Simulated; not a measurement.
# 1T-ZrS2 bilayer (AB) in a perpendicular field, part 2 of 2

What dipole does a perpendicular field induce in the 1T-ZrS2 bilayer (AB), and does the gap follow? A positive field points along +c.

Plane-wave DFT, PBEsol-D3(BJ), built-in PAW (set soft_1); PAW set soft_1 (the session's first sound run).

So far. Step 10 (Field on, atoms free, field -0.1 V/Å): The dipole is -0.0615 e·Å, and the gap on the mesh 0.692 eV. Step 11 (Response, atoms relaxed): The induced dipole is that of a conductor 9.92 Å thick.

## 12. Same geometry, cutoff 420 eV, functional LDA

This step: plane-wave DFT, LDA, built-in PAW (set soft_1); PAW set soft_1.

The geometry is kept and the functional is LDA; other changes against the main runs: SCF threshold 1.0e-10 → 1.0e-09 eV, k-mesh 18×18×1 → 6×6×1 and no dispersion term, which doesn't act on the electrons.

input.yaml

```yaml
crystal:
  lattice:
    - [3.5984377351, 0.0, 0.0]
    - [-1.7992188675, 3.1163384925, 0.0]
    - [0.0, 0.0, 26.6261739921]
  atoms:
    - { symbol: S, position: [0.6666666667, 0.3333333333, 0.3380132648] }
    - { symbol: Zr, position: [0.0, 0.0, 0.3928421479] }
    - { symbol: S, position: [0.3333333333, 0.6666666667, 0.447533983] }
    - { symbol: S, position: [0.0, 0.0, 0.552466017] }
    - { symbol: Zr, position: [0.3333333333, 0.6666666667, 0.6071578521] }
    - { symbol: S, position: [0.6666666667, 0.3333333333, 0.6619867352] }
kpoints:
  mp_grid: { grid: [6, 6, 1] }
hamiltonian:
  xc: lda
  pseudopotentials: { kind: paw, paw: { folder: soft_1 }, xc_functional: pbe }
scf:
  occupations: { method: fermi_dirac, width: 0.05 }
  convergence: { dr2_threshold: 1.0e-09 }
efield:
  axis: 3
  dipole_correction: true
  ramp_position: 0.9531
  ramp_width: 0.0939
  amplitude: 0.1
output:
  write_potential: true
  write_density: true
  volumetric_format: npy
```

Command:

```bash
$ dft run input.yaml --threads 4 --pin off --max-ram 6144MiB --backend cpu --events-out ev --progress --plain --runs-dir out
```

Elapsed: 2.6 s, on 4 threads of Arm Neoverse V1, shared host; peak memory 0.49 GiB.

Numbers from this step:

| Item | Value |
| --- | --- |
| energy at zero smearing | -11642.3658 eV |
| dipole along the normal | 0.06014 e·Å |

The dipole is 0.0601 e·Å.

## 13. Same geometry, cutoff 420 eV, functional LDA (run 2)

The same run in the opposite field.

Edit input.yaml of step 12 so:

```diff
@@ -25,3 +25,3 @@
   ramp_width: 0.0939
-  amplitude: 0.1
+  amplitude: -0.1
 output:
```

Elapsed: 2.7 s, on 4 threads; peak memory 0.49 GiB; 9.7 s of CPU time.

The dipole is -0.0601 e·Å.

## 14. Response at this level

This step: plane-wave DFT, LDA, built-in PAW (set soft_1); response to a field along the normal, atoms held; PAW set soft_1.

The two signs of the field give the slope at this level.

This step gave:

- equivalent conductor thickness p/(ε₀AE): 9.704 Å
- distance between the outer atoms: 8.626 Å

The induced dipole is that of a conductor 9.70 Å thick.

## 15. Same geometry, cutoff 420 eV, functional PBE

This step: plane-wave DFT, PBE, built-in PAW (set soft_1); PAW set soft_1.

The geometry is kept and the functional is PBE; other changes against the main runs: SCF threshold 1.0e-10 → 1.0e-09 eV, k-mesh 18×18×1 → 6×6×1 and no dispersion term, which doesn't act on the electrons.

Edit input.yaml of step 13 so:

```diff
@@ -15,4 +15,4 @@
 hamiltonian:
-  xc: lda
-  pseudopotentials: { kind: paw, paw: { folder: soft_1 }, xc_functional: pbe }
+  xc: pbe
+  pseudopotentials: { kind: paw, paw: { folder: soft_1 } }
 scf:
@@ -25,3 +25,3 @@
   ramp_width: 0.0939
-  amplitude: -0.1
+  amplitude: 0.1
 output:
```

Run time: 2.9 s. Hardware: 4 threads; peak memory 0.51 GiB.

The dipole is 0.0596 e·Å.

## 16. Same geometry, cutoff 420 eV, functional PBE (run 2)

Edit input.yaml of step 15 so:

```diff
@@ -25,3 +25,3 @@
   ramp_width: 0.0939
-  amplitude: 0.1
+  amplitude: -0.1
 output:
```

Elapsed: 2.9 s, on 4 threads; peak memory 0.51 GiB.

The dipole is -0.0596 e·Å.

## 17. Response at this level

This step: plane-wave DFT, PBE, built-in PAW (set soft_1); response to a field along the normal, atoms held; PAW set soft_1.

The induced dipole is that of a conductor 9.62 Å thick.

## 18. Same geometry, cutoff 500 eV, functional r2SCAN

This step: plane-wave DFT, r2SCAN, built-in PAW (set soft_1); PAW set soft_1.

The geometry is kept and the functional is r2SCAN; other changes against the main runs: SCF threshold 1.0e-10 → 1.0e-09 eV, cutoff 420 → 500, k-mesh 18×18×1 → 6×6×1 and no dispersion term, which doesn't act on the electrons.

Edit input.yaml of step 16 so:

```diff
@@ -15,3 +15,3 @@
 hamiltonian:
-  xc: pbe
+  xc: r2scan
   pseudopotentials: { kind: paw, paw: { folder: soft_1 } }
@@ -25,3 +25,3 @@
   ramp_width: 0.0939
-  amplitude: -0.1
+  amplitude: 0.1
 output:
```

Run time: 8 s. Hardware: 4 threads; peak memory 1 GiB; 30 s of CPU time.

The dipole is 0.0587 e·Å.

## 19. Same geometry, cutoff 500 eV, functional r2SCAN (run 2)

Edit input.yaml of step 18 so:

```diff
@@ -25,3 +25,3 @@
   ramp_width: 0.0939
-  amplitude: 0.1
+  amplitude: -0.1
 output:
```

It took 7.9 s on 4 threads; peak memory 1 GiB.

The dipole is -0.0587 e·Å.

## 20. Response at this level

This step: plane-wave DFT, r2SCAN, built-in PAW (set soft_1); response to a field along the normal, atoms held; PAW set soft_1.

The induced dipole is that of a conductor 9.46 Å thick.

## 21. Same geometry, cutoff 420 eV, functional HSE06

This step: plane-wave DFT, HSE06, built-in PAW (set soft_1); PAW set soft_1.

The geometry is kept and the functional is HSE06; other changes against the main runs: SCF threshold 1.0e-10 → 1.0e-09 eV, k-mesh 18×18×1 → 6×6×1 and no dispersion term, which doesn't act on the electrons.

Edit input.yaml of step 19 so:

```diff
@@ -15,3 +15,3 @@
 hamiltonian:
-  xc: r2scan
+  xc: hse06
   pseudopotentials: { kind: paw, paw: { folder: soft_1 } }
@@ -25,3 +25,3 @@
   ramp_width: 0.0939
-  amplitude: -0.1
+  amplitude: 0.1
 output:
```

The job ended after 38 s (4 threads; peak memory 3.5 GiB).

The dipole is 0.0581 e·Å.

## 22. Same geometry, cutoff 420 eV, functional HSE06 (run 2)

Edit input.yaml of step 21 so:

```diff
@@ -25,3 +25,3 @@
   ramp_width: 0.0939
-  amplitude: 0.1
+  amplitude: -0.1
 output:
```

It took 39 s on 4 threads; peak memory 3.5 GiB.

The dipole is -0.0581 e·Å.

## 23. The series together

Times are for 4 threads of Arm Neoverse V1, shared host. The series side by side:

```
no.  functional     field  dipole along the normal (e·Å)   time  memory (GiB)
  1         lda   0.1 V/Å                        0.06014  2.6 s          0.49
  2         lda  -0.1 V/Å                       -0.06014  2.7 s          0.49
  3         pbe   0.1 V/Å                        0.05962  2.9 s          0.51
  4         pbe  -0.1 V/Å                       -0.05963  2.9 s          0.51
  5      r2scan   0.1 V/Å                        0.05866    8 s          1.00
  6      r2scan  -0.1 V/Å                       -0.05865  7.9 s          1.00
  7       hse06   0.1 V/Å                        0.05812   38 s           3.5
  8       hse06  -0.1 V/Å                       -0.05812   39 s           3.5
```

## 24. Response at this level

This step: plane-wave DFT, HSE06, built-in PAW (set soft_1); response to a field along the normal, atoms held; PAW set soft_1.

The induced dipole is that of a conductor 9.38 Å thick.

## 25. Varying the input

This step: plane-wave DFT, PBEsol-D3(BJ), built-in PAW (set soft_1).

A run with a changed input: it repeats the earlier run at 0.1 V/Å with basis.ecutwfc to 350 eV.

input.yaml, the sections that differ from step 22:

```yaml
kpoints:
  mp_grid: { grid: [18, 18, 1] }
  band_path:
    path: [[0, 0, 0], [0.5, 0, 0], [0.33333333, 0.33333333, 0], [0, 0, 0]]
    npoints: 16
hamiltonian:
  xc: pbesol
  dispersion: d3bj
  pseudopotentials: { kind: paw, paw: { folder: soft_1 }, xc_functional: pbe }
scf:
  occupations: { method: fermi_dirac, width: 0.05 }
  convergence: { dr2_threshold: 1.0e-10 }
efield:
  axis: 3
  dipole_correction: true
  ramp_position: 0.9531
  ramp_width: 0.0939
  amplitude: 0.1
basis:
  ecutwfc: "350 eV"
# crystal, output: as in step 22
```

Run time: 15 s. Hardware: 4 threads; peak memory 0.59 GiB.

```
                               quantity  this run  earlier run  difference
          dipole along the normal (e·Å)   0.05980      0.05981     -6.6e-6
                gap along the path (eV)    0.6874       0.6866      7.9e-4
smallest direct gap along the path (eV)     1.517        1.517      6.6e-4
```

Nothing in the table moves by 0.01 in its unit (for the dipole 0.5 % and 5e-5 e·Å). The run took 16 SCF cycles against 17.

The change did no harm here.

## 26. Varying the input: scf.n_extra_bands = 2

Another changed input: it repeats the earlier run at 0.1 V/Å with scf.n_extra_bands to 2.

Edit input.yaml of step 25 so:

```diff
@@ -24,2 +24,3 @@
   convergence: { dr2_threshold: 1.0e-10 }
+  n_extra_bands: 2
 efield:
@@ -34,3 +35 @@
   volumetric_format: npy
-basis:
-  ecutwfc: "350 eV"
```

It took 17 s on 4 threads; peak memory 0.66 GiB.

This step gave:

```
dipole along the normal            : 0.05980 e·Å
gap along the path                 : 0.6866 eV
smallest direct gap along the path : 1.517 eV
gap, the smaller of path and mesh  : 0.6866 eV
```

The electronic bands at the labelled points (eV, zero at the Fermi level of the run, which the smearing sets inside the gap):

```
  point  band 21  band 22  band 23  band 24  band 25  band 26
      Γ    -0.46    -0.46    -0.32    -0.32     1.20     1.20
halfway    -1.38    -1.21    -1.01    -0.85     0.84     1.13
      M    -1.75    -1.52    -1.45    -1.23     0.37     0.77
halfway    -2.20    -2.14    -1.94    -1.46     1.18     1.52
      K    -2.40    -2.29    -1.80    -1.77     2.02     2.10
halfway    -2.13    -1.93    -1.01    -0.89     1.54     1.66
      Γ    -0.46    -0.46    -0.32    -0.32     1.20     1.20
```

```csv
quantity,this run,earlier run,difference
dipole along the normal (e·Å),0.05980,0.05981,-3.4e-6
gap along the path (eV),0.6866,0.6866,0
smallest direct gap along the path (eV),1.517,1.517,0
```

Nothing in the table moves by 0.01 in its unit (for the dipole 0.5 % and 5e-5 e·Å). The run took 18 SCF cycles against 17.

The path shows an indirect gap of 0.69 eV (valence top at Γ, conduction bottom at M). The least direct gap is 1.52 eV.

## 27. Results

| Quantity | Value |
| --- | --- |
| gap without field | 0.705 eV |
| ionisation energy, upper face | 6.28 eV |
| electron affinity, upper face | 5.58 eV |
| equivalent conductor thickness, atoms held | 9.65 Å |
| equivalent conductor thickness, atoms relaxed | 9.92 Å |
| equivalent conductor thickness, LDA | 9.70 Å |
| equivalent conductor thickness, PBE | 9.62 Å |
| equivalent conductor thickness, r2SCAN | 9.46 Å |
| equivalent conductor thickness, HSE06 | 9.38 Å |

**Reading.** The induced dipole equals that of a perfect conductor 9.65 Å thick, while the outer atoms lie 8.63 Å apart; an out-of-plane ε follows only once a thickness t is chosen, by 1 − 1/ε = 9.65 Å / t. The gap goes from 0.70 eV to 0.46 eV at 0.5 V/Å. Letting the atoms follow the field adds 0.27 Å to the equivalent conductor thickness: the ionic part of the response. Across the functionals the thickness runs from 9.38 to 9.70 Å; those runs use a coarser k-mesh, so they are to be compared with each other. With the field reversed the gap is 0.59 eV at -0.3 V/Å. Semilocal functionals give gaps that are too small, and excitons are not included. Spin-orbit coupling is left out. With this functional, D3(BJ) tends to leave the relaxed cell short of measured lattice constants, by some per cent.

[Logs are printed without paths, hosts, clocks, repeated set-up lines and the standing remarks that a program may print on its own settings, such as how far it seeks lower states.]

[Hosts, paths, dates, database ids (printed as entryN), source tags and the programs' standing remarks are cut or masked in the printed files.]

[Maps of the electrostatic potential energy from the program leave out the sawtooth potential of an applied field or a dipole correction, so their vacuum need not be flat; planar profiles and work functions include it.]
